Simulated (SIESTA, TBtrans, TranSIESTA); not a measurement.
# Transport through 1,2-ethanediamine between two Li chains (relaxed at zero bias, lead layers held), part 3 of 4

Which level of theory is enough for the transmission of 1,2-ethanediamine between two Li chains (relaxed at zero bias, lead layers held)? The current runs along the third cell vector; the first and last atoms are layers of the leads.

SIESTA 5.4.2, TranSIESTA 5.4.2 and TBtrans 5.4.2; PBE, numerical atomic orbitals (DZP), PseudoDojo norm-conserving files converted to PSML; other levels are named step by step (the session's first sound run).

So far, transmission at the Fermi level: step 5 (transmission at zero bias) 0.0156. Also open channels of the lead: step 5 0.999.

### Step 6. Self-consistent junction, 0 V, case basis SZ

This step: PBE, numerical atomic orbitals (SZ), PseudoDojo norm-conserving files converted to PSML; open system by non-equilibrium Green functions (TranSIESTA 5.4.2).

Changed here: basis SZ. A smaller basis is cheaper as a rule and a larger one more complete; the conductance shows what that is worth. The electrode was run again at this level first.

Input file DEV.fdf:

```
SystemLabel DEV
NumberOfAtoms 22
NumberOfSpecies 4
%block ChemicalSpeciesLabel
  1 3 Li
  2 7 N
  3 1 H
  4 6 C
%endblock ChemicalSpeciesLabel
LatticeConstant 1.0 Ang
%block LatticeVectors
  9.034941 0.000000 0.000000
  0.000000 9.000000 0.000000
  0.000000 0.000000 33.728760
%endblock LatticeVectors
AtomicCoordinatesFormat Ang
%block AtomicCoordinatesAndAtomicSpecies
  4.517471 4.500000 1.475000 1
  4.517471 4.500000 4.425000 1
  4.517471 4.500000 7.375000 1
  4.534815 4.500000 10.374398 1
  4.511142 4.499999 13.155654 1
  3.830320 4.499973 15.058333 2
  3.209572 5.333778 15.123533 3
  3.209597 3.666240 15.123535 3
  5.487923 5.397895 16.035429 3
  5.487929 3.602113 16.035439 3
  4.834972 4.500026 16.162182 4
  4.199973 4.500003 17.566577 4
  3.547030 5.397922 17.693326 3
  3.547011 3.602142 17.693325 3
  5.825361 3.666224 18.605222 3
  5.825358 5.333759 18.605235 3
  5.204630 4.500032 18.670429 2
  4.523799 4.500000 20.573105 1
  4.500127 4.500000 23.354361 1
  4.517471 4.500000 26.353760 1
  4.517471 4.500000 29.303760 1
  4.517471 4.500000 32.253760 1
%endblock AtomicCoordinatesAndAtomicSpecies
XC.Functional GGA
XC.Authors PBE
PAO.BasisSize SZ
PAO.EnergyShift 0.01 Ry
PAO.SplitNorm 0.15
Mesh.Cutoff 300 Ry
ElectronicTemperature 300 K
Spin non-polarized
MaxSCFIterations 200
SCF.MustConverge true
SCF.DM.Tolerance 0.002
SCF.H.Tolerance 0.03 eV
TS.SCF.DM.Tolerance 0.0001
TS.SCF.H.Tolerance 2.205e-04 Ry
SCF.Mixer.Method Pulay
SCF.Mixer.Weight 0.1
SCF.Mixer.History 10
WriteMullikenPop 1
PAO.Polarization.NonPerturbative true
%block kgrid.MonkhorstPack
  1 0 0 0.0
  0 1 0 0.0
  0 0 5 0.0
%endblock kgrid.MonkhorstPack
%block TS.Elecs
  Left
  Right
%endblock TS.Elecs
%block TS.Elec.Left
  HS ELEC.TSHS
  DM-init bulk
  chemical-potential Left
  semi-inf-direction -A3
  electrode-position 1
  bulk true
  Eta 0.0001 eV
  Out-of-core true
  tbt.Out-of-core false
%endblock TS.Elec.Left
%block TS.Elec.Right
  HS ELEC.TSHS
  DM-init bulk
  chemical-potential Right
  semi-inf-direction +A3
  electrode-position end -1
  bulk true
  Eta 0.0001 eV
  Out-of-core true
  tbt.Out-of-core false
%endblock TS.Elec.Right
%block TS.ChemPots
  Left
  Right
%endblock TS.ChemPots
%block TS.ChemPot.Left
  mu V/2
  contour.eq
    begin
      C-Left
      T-Left
    end
%endblock TS.ChemPot.Left
%block TS.Contour.C-Left
  part circle
  from -70.0 eV + V/2 to -10 kT + V/2
  points 40
  method g-legendre
%endblock TS.Contour.C-Left
%block TS.Contour.T-Left
  part tail
  from prev to inf
  points 10
  method g-fermi
%endblock TS.Contour.T-Left
%block TS.ChemPot.Right
  mu -V/2
  contour.eq
    begin
      C-Right
      T-Right
    end
%endblock TS.ChemPot.Right
%block TS.Contour.C-Right
  part circle
  from -70.0 eV - V/2 to -10 kT - V/2
  points 40
  method g-legendre
%endblock TS.Contour.C-Right
%block TS.Contour.T-Right
  part tail
  from prev to inf
  points 10
  method g-fermi
%endblock TS.Contour.T-Right
TS.Elecs.Neglect.Principal true
TS.Contours.Eq.Pole 2.5 eV
%block TS.Contours.nEq
  neq
%endblock TS.Contours.nEq
%block TS.Contour.nEq.neq
  part line
  from -|V|/2 - 5 kT to |V|/2 + 5 kT
  delta 0.02 eV
  method mid-rule
%endblock TS.Contour.nEq.neq
SaveElectrostaticPotential true
DM.UseSaveDM true
SolutionMethod transiesta
TS.Voltage 0 eV
TS.SCF.dQ.Converge false
TS.Contours.nEq.Eta 0.005 eV
```

Started as:

```sh
> OMP_NUM_THREADS=1 mpirun -n 4 siesta DEV.fdf > sz.scf0.out
```

The log of the run:

```text
[...]
initatomlists: Number of atoms, orbitals, and projectors:     22    44   152
siesta: k-grid: Number of k-points = 3
ts: Voltage                                         =    0.0000 Volts
Attempting to read DM, EDM from TSDE file... Failed...
Attempting to read DM from file... Failed...
InitMesh: MESH = 96 x 96 x 360 = 3317760
[...]
iscf     Eharris(eV)        E_KS(eV)     FreeEng(eV)     dDmax    Ef(eV) dHmax(eV)
[...]
ts-scf:   10    -3038.105215    -3038.103048    -3038.103048  0.000248 -3.319423  0.004483
[...]
ts-q:    37.809     8.689     0.158     8.689     0.158 -0.187E+00
ts-scf:   13    -3038.101458    -3038.101568    -3038.101568  0.000015 -3.319423  0.000045
[...]
SCF Convergence by DM+H criterion
max |DM_out - DM_in|         :     0.0000148911
max |H_out - H_in|      (eV) :     0.0000449678
     Q(TS) - Q(dev)          :    -0.1874361279
SCF cycle converged after 13 iterations
Total charge                  [Q]  :     55.81256
Excess charge                [dQ]  : -1.87436E-01
siesta:         Total =   -2954.276460
siesta:         Fermi =      -3.319423
dhscf: Vacuum level (max, mean) =   -0.017413   -0.881855 eV
Job completed
```

Elapsed: 24 s, on 4 MPI ranks of Arm Neoverse V1, shared host; peak memory 1.1 GiB.

The open region is not held to a fixed charge; it ends 0.19 electron under neutrality, which is much: levels can be shifted. The largest force on an atom between the electrode layers and over 3 Å from them is 3.0 eV/Å.

### Step 7. T(E) at 0 V, case basis SZ

This step: PBE, numerical atomic orbitals (SZ), PseudoDojo norm-conserving files converted to PSML; open system by non-equilibrium Green functions (TBtrans 5.4.2).

Input file TBT.fdf:

```
TS.Voltage 0 eV
%block TBT.k
  1 0 0 0.0
  0 1 0 0.0
  0 0 1 0.0
%endblock TBT.k
%block TBT.Contour.line
  from -2.0125 eV to 2.0125 eV
  delta 0.025 eV
  method mid-rule
%endblock TBT.Contour.line
TBT.T.Bulk true
TBT.DOS.Gf true
TBT.T.Eig 3
TBT.Elecs.Eta 0.0001 eV
TBT.DOS.A true
TBT.Current.Orb true
%include DEV.fdf
```

Started as:

```sh
> OMP_NUM_THREADS=1 mpirun -n 4 tbtrans TBT.fdf > sz.tbt0.out
```

The log of the run:

```text
[set-up: chosen lines alone; mixer, timer, moment and ruler lines and repeats of a warning are left out throughout]
                           *  WELCOME TO TBtrans  *
reinit: Reading from file TBT.fdf
reinit: System Label: DEV
tbt: Number of transport k-points = 1
tbt: Electronic temperature (reference)             =  300.0000 K
tbt: No applied bias
tbt:           >> Electrodes <<
tbt: >> Left
tbt:   Chemical shift                               =    0.000000 eV
tbt:   Electronic temperature                       =  300.000000 K
[...]
tbt:   Electronic temperature                       =  300.000000 K
tbt:   Electrode self-energy imaginary Eta          =  0.1000E-03 eV
ts:              >> TBtrans contour <<
 Left principal cell is perfect!
 Right principal cell is perfect!
Region (16): [A]-device
  [ 4 -- 19 ]
  [ 1 -- 3 ]
  [ 4 -- 5 ]
  [ 20 -- 22 ]
  [ 18 -- 19 ]
Region (3): [TRI] device region
tbt: [memory] sum of electrode and sparse: 52.195 kB
tbt: Estimated file size of DEV.TBT.nc: 610.418 kB
[...]
Currents (ensure entire Fermi function window):
Left -> Right, V [V] / I [A]:  0.00000     V /  0.00000     A
Left -> Right, V [V] / P [W]:  0.00000     V /  0.00000     W
```

It took 0.61 s on 4 MPI ranks; peak memory 0.23 GiB.

One spin; set to 0 where a lead has no channel. Table of transmission by energy, zero at the Fermi level:

energy (eV), transmission and a bar:
```
   -2.000      0.000 
   -1.800      0.000 
   -1.600      0.000 
   -1.400      0.000 
   -1.200      0.000 
   -1.000      0.006 #
   -0.800      0.006 #
   -0.600      0.009 #
   -0.400      0.014 ##
   -0.200      0.022 ###
    0.000      0.034 ####
    0.200      0.048 ######
    0.400      0.063 #######
    0.600      0.078 #########
    0.800      0.095 ###########
    1.000      0.113 #############
    1.200      0.133 ################
    1.400      0.157 ###################
    1.600      0.185 ######################
    1.800      0.217 ##########################
    2.000      0.251 ##############################
```

The conductance is 0.0337 G0, 2.2 times that of the case PBE, DZP. At the Fermi level one eigenchannel carries it, with T = 0.034. The thermopower is negative, since T(E) rises through the Fermi level. By hand: Mott's formula S = −(π²k²T/3e) d ln T/dE has the factor 7.33 µV/K × eV at 300 K; T(−0.05 eV) = 0.03054 and T(+0.05 eV) = 0.03696 give a slope of 1.91 per eV and S ≈ -14.0 µV/K, against -13.9 from the full integral.

### Step 8. The junction at zero bias, case basis SZP

This step: PBE, numerical atomic orbitals (SZP), PseudoDojo norm-conserving files converted to PSML; open system by non-equilibrium Green functions (TranSIESTA 5.4.2).

Changed here: basis SZP. A smaller basis is cheaper as a rule and a larger one more complete; the conductance shows what that is worth. The electrode was run again at this level first.

Edit DEV.fdf of step 6 so:

```diff
@@ -42,3 +42,3 @@
 XC.Authors PBE
-PAO.BasisSize SZ
+PAO.BasisSize SZP
 PAO.EnergyShift 0.01 Ry
```

Started as:

```sh
> OMP_NUM_THREADS=1 mpirun -n 4 siesta DEV.fdf > szp.scf0.out
```

The log of the run:

```text
[...]
initatomlists: Number of atoms, orbitals, and projectors:     22   118   152
siesta: k-grid: Number of k-points = 3
ts: Voltage                                         =    0.0000 Volts
Attempting to read DM, EDM from TSDE file... Failed...
Attempting to read DM from file... Failed...
InitMesh: MESH = 96 x 96 x 360 = 3317760
[...]
iscf     Eharris(eV)        E_KS(eV)     FreeEng(eV)     dDmax    Ef(eV) dHmax(eV)
[...]
ts-scf:    8    -3046.243049    -3046.246146    -3046.246146  0.000144 -3.477748  0.002277
[...]
ts-q:    37.437     8.484     0.477     8.484     0.477 -0.125E+00
ts-scf:   11    -3046.246335    -3046.246545    -3046.246545  0.000008 -3.477748  0.000053
[...]
SCF Convergence by DM+H criterion
max |DM_out - DM_in|         :     0.0000075131
max |H_out - H_in|      (eV) :     0.0000526829
     Q(TS) - Q(dev)          :    -0.1251948784
SCF cycle converged after 11 iterations
Total charge                  [Q]  :     55.87481
Excess charge                [dQ]  : -1.25195E-01
siesta:         Total =   -2961.093752
siesta:         Fermi =      -3.477748
dhscf: Vacuum level (max, mean) =   -0.069739   -0.895153 eV
Job completed
```

Wall time 31 s (4 MPI ranks); peak memory 1.2 GiB.

The open region is not held to a fixed charge; it ends 0.12 electron under neutrality, which is much: levels can be shifted. The largest force on an atom between the electrode layers and over 3 Å from them is 1.7 eV/Å.

### Step 9. Transmission at zero bias, case basis SZP

This step: PBE, numerical atomic orbitals (SZP), PseudoDojo norm-conserving files converted to PSML; open system by non-equilibrium Green functions (TBtrans 5.4.2).

TBT.fdf is that of step 7.

Started as:

```sh
> OMP_NUM_THREADS=1 mpirun -n 4 tbtrans TBT.fdf > szp.tbt0.out
```

The log of the run:

```text
[set-up: chosen lines alone; mixer, timer, moment and ruler lines and repeats of a warning are left out throughout]
                           *  WELCOME TO TBtrans  *
reinit: Reading from file TBT.fdf
reinit: System Label: DEV
tbt: Number of transport k-points = 1
tbt: Electronic temperature (reference)             =  300.0000 K
tbt: No applied bias
tbt:           >> Electrodes <<
tbt: >> Left
tbt:   Chemical shift                               =    0.000000 eV
tbt:   Electronic temperature                       =  300.000000 K
[...]
tbt:   Electronic temperature                       =  300.000000 K
tbt:   Electrode self-energy imaginary Eta          =  0.1000E-03 eV
ts:              >> TBtrans contour <<
 Left principal cell is perfect!
 Right principal cell is perfect!
Region (16): [A]-device
  [ 4 -- 19 ]
  [ 1 -- 3 ]
  [ 4 -- 5 ]
  [ 20 -- 22 ]
  [ 18 -- 19 ]
Region (3): [TRI] device region
tbt: [memory] sum of electrode and sparse: 455.766 kB
tbt: Estimated file size of DEV.TBT.nc: 4.752 MB
[...]
Currents (ensure entire Fermi function window):
Left -> Right, V [V] / I [A]:  0.00000     V /  0.00000     A
Left -> Right, V [V] / P [W]:  0.00000     V /  0.00000     W
```

Run time: 0.7 s. Hardware: 4 MPI ranks; peak memory 0.23 GiB.

One spin; set to 0 where a lead has no channel. Table of transmission by energy, zero at the Fermi level:

energy (eV), transmission and a bar:
```
   -2.000      0.000 
   -1.800      0.000 
   -1.600      0.000 
   -1.400      0.000 
   -1.200      0.000 
   -1.000      0.000 
   -0.800      0.000 
   -0.600      0.014 
   -0.400      0.017 #
   -0.200      0.022 #
    0.000      0.027 #
    0.200      0.029 #
    0.400      0.032 #
    0.600      0.037 #
    0.800      0.048 #
    1.000      0.080 ##
    1.200      0.288 #########
    1.250      0.805 #########################
    1.400      0.300 #########
    1.500      0.973 ##############################
    1.600      0.044 #
    1.800      0.083 ###
    2.000      0.130 ####
```

The conductance is 0.0265 G0, 1.7 times that of the case PBE, DZP. At the Fermi level one eigenchannel carries it, with T = 0.027. The thermopower is negative, since T(E) rises through the Fermi level.

### Step 10. The junction at zero bias, case energy shift 0.02 Ry

This step: PBE, numerical atomic orbitals (DZP), PseudoDojo norm-conserving files converted to PSML; open system by non-equilibrium Green functions (TranSIESTA 5.4.2).

Changed here: energy shift 0.02 Ry. The energy shift sets how far the orbitals reach: a smaller one gives longer tails, which matter for tunnelling. The electrode was run again at this level first.

Edit DEV.fdf of step 8 so:

```diff
@@ -42,4 +42,4 @@
 XC.Authors PBE
-PAO.BasisSize SZP
-PAO.EnergyShift 0.01 Ry
+PAO.BasisSize DZP
+PAO.EnergyShift 0.02 Ry
 PAO.SplitNorm 0.15
```

Started as:

```sh
> OMP_NUM_THREADS=1 mpirun -n 4 siesta DEV.fdf > short.scf0.out
```

The log of the run:

```text
[...]
initatomlists: Number of atoms, orbitals, and projectors:     22   152   152
siesta: k-grid: Number of k-points = 3
ts: Voltage                                         =    0.0000 Volts
Attempting to read DM, EDM from TSDE file... Failed...
Attempting to read DM from file... Failed...
InitMesh: MESH = 96 x 96 x 360 = 3317760
[...]
iscf     Eharris(eV)        E_KS(eV)     FreeEng(eV)     dDmax    Ef(eV) dHmax(eV)
[...]
ts-scf:   10    -3052.999338    -3053.001597    -3053.001597  0.000175 -3.199566  0.000626
[...]
ts-q:    37.514     8.542     0.411     8.542     0.411 -0.123E+00
ts-scf:   13    -3053.001343    -3053.001274    -3053.001274  0.000004 -3.199566  0.000012
[...]
SCF Convergence by DM+H criterion
max |DM_out - DM_in|         :     0.0000040781
max |H_out - H_in|      (eV) :     0.0000123617
     Q(TS) - Q(dev)          :    -0.1225899187
SCF cycle converged after 13 iterations
Total charge                  [Q]  :     55.87741
Excess charge                [dQ]  : -1.22590E-01
siesta:         Total =   -2963.871896
siesta:         Fermi =      -3.199566
dhscf: Vacuum level (max, mean) =   -0.076726   -0.823286 eV
Job completed
```

It took 28 s on 4 MPI ranks; peak memory 1.1 GiB.

The open region is not held to a fixed charge; it ends 0.12 electron under neutrality, which is much: levels can be shifted.

### Step 11. Transmission at zero bias, case energy shift 0.02 Ry

This step: PBE, numerical atomic orbitals (DZP), PseudoDojo norm-conserving files converted to PSML; open system by non-equilibrium Green functions (TBtrans 5.4.2).

TBT.fdf is that of step 9.

Started as:

```sh
> OMP_NUM_THREADS=1 mpirun -n 4 tbtrans TBT.fdf > short.tbt0.out
```

The log of the run:

```text
[set-up: chosen lines alone; mixer, timer, moment and ruler lines and repeats of a warning are left out throughout]
                           *  WELCOME TO TBtrans  *
reinit: Reading from file TBT.fdf
reinit: System Label: DEV
tbt: Number of transport k-points = 1
tbt: Electronic temperature (reference)             =  300.0000 K
tbt: No applied bias
tbt:           >> Electrodes <<
tbt: >> Left
tbt:   Chemical shift                               =    0.000000 eV
tbt:   Electronic temperature                       =  300.000000 K
[...]
tbt:   Electronic temperature                       =  300.000000 K
tbt:   Electrode self-energy imaginary Eta          =  0.1000E-03 eV
ts:              >> TBtrans contour <<
 Left principal cell is perfect!
 Right principal cell is perfect!
Region (16): [A]-device
  [ 4 -- 19 ]
  [ 1 -- 3 ]
  [ 4 -- 5 ]
  [ 20 -- 22 ]
  [ 18 -- 19 ]
Region (3): [TRI] device region
tbt: [memory] sum of electrode and sparse: 654.914 kB
tbt: Estimated file size of DEV.TBT.nc: 7.533 MB
[...]
Currents (ensure entire Fermi function window):
Left -> Right, V [V] / I [A]:  0.00000     V /  0.00000     A
Left -> Right, V [V] / P [W]:  0.00000     V /  0.00000     W
```

Wall time 0.76 s (4 MPI ranks); peak memory 0.23 GiB.

One spin; set to 0 where a lead has no channel. The transmission by energy, zero at the Fermi level:

```csv
energy (eV),transmission
-2.000,0
-1.900,0
-1.800,0
-1.700,0
-1.600,0
-1.500,0
-1.400,0
-1.300,0
-1.200,0
-1.100,0
-1.000,0
-0.900,0
-0.800,0
-0.700,0.0139
-0.600,0.00926
-0.500,0.00941
-0.400,0.0107
-0.300,0.0125
-0.200,0.0144
-0.100,0.0162
0.000,0.0176
0.100,0.0185
0.200,0.0190
0.300,0.0192
0.400,0.0193
0.500,0.0195
0.600,0.0198
0.700,0.0204
0.800,0.0213
0.900,0.0227
1.000,0.0246
1.100,0.0269
1.200,0.0290
1.300,0.0283
1.400,0.0104
1.500,0
1.600,0.0178
1.700,0.0284
1.800,0.0151
1.850,0.871
1.900,0.137
2.000,0.0805
```

The conductance is 0.0175 G0, 13 % over that of the case PBE, DZP. At the Fermi level one eigenchannel carries it, with T = 0.018. The thermopower is negative, since T(E) rises through the Fermi level.

### Step 12. The junction at zero bias, case functional LDA

This step: LDA, numerical atomic orbitals (DZP), PseudoDojo norm-conserving files converted to PSML; open system by non-equilibrium Green functions (TranSIESTA 5.4.2).

Changed here: functional LDA. The functional moves the levels of the channel against the Fermi level. The electrode was run again at this level first.

Edit DEV.fdf of step 10 so:

```diff
@@ -40,6 +40,6 @@
 %endblock AtomicCoordinatesAndAtomicSpecies
-XC.Functional GGA
-XC.Authors PBE
+XC.Functional LDA
+XC.Authors PW92
 PAO.BasisSize DZP
-PAO.EnergyShift 0.02 Ry
+PAO.EnergyShift 0.01 Ry
 PAO.SplitNorm 0.15
```

Started as:

```sh
> OMP_NUM_THREADS=1 mpirun -n 4 siesta DEV.fdf > lda.scf0.out
```

The log of the run:

```text
[...]
initatomlists: Number of atoms, orbitals, and projectors:     22   152   152
siesta: k-grid: Number of k-points = 3
ts: Voltage                                         =    0.0000 Volts
Attempting to read DM, EDM from TSDE file... Failed...
Attempting to read DM from file... Failed...
InitMesh: MESH = 96 x 96 x 360 = 3317760
[...]
iscf     Eharris(eV)        E_KS(eV)     FreeEng(eV)     dDmax    Ef(eV) dHmax(eV)
[...]
ts-scf:    8    -3032.548394    -3032.549954    -3032.549954  0.000386 -3.461207  0.003860
[...]
ts-q:    37.443     8.483     0.487     8.483     0.487 -0.100E+00
ts-scf:   11    -3032.548386    -3032.548537    -3032.548537  0.000038 -3.461207  0.000352
[...]
SCF Convergence by DM+H criterion
max |DM_out - DM_in|         :     0.0000375632
max |H_out - H_in|      (eV) :     0.0003515077
     Q(TS) - Q(dev)          :    -0.1002728768
SCF cycle converged after 11 iterations
Total charge                  [Q]  :     55.89973
Excess charge                [dQ]  : -1.00273E-01
siesta:         Total =   -2938.886655
siesta:         Fermi =      -3.461207
dhscf: Vacuum level (max, mean) =   -0.096549   -0.864662 eV
Job completed
```

The job ended after 15 s (4 MPI ranks; peak memory 1.3 GiB).

The open region is not held to a fixed charge; it ends 0.1 electron under neutrality, which is much: levels can be shifted. The largest force on an atom between the electrode layers and over 3 Å from them is 0.59 eV/Å.

[end of part 3 of 4]

[Logs are printed without paths, hosts, clocks, repeated set-up lines and the standing remarks that a program may print on its own settings, such as how far it seeks lower states.]

[Hosts, paths, dates, database ids (printed as entryN), source tags and the programs' standing remarks are cut or masked in the printed files.]

[The hand estimate by Mott's formula is printed only where it lies within 25 % of the full integral.]
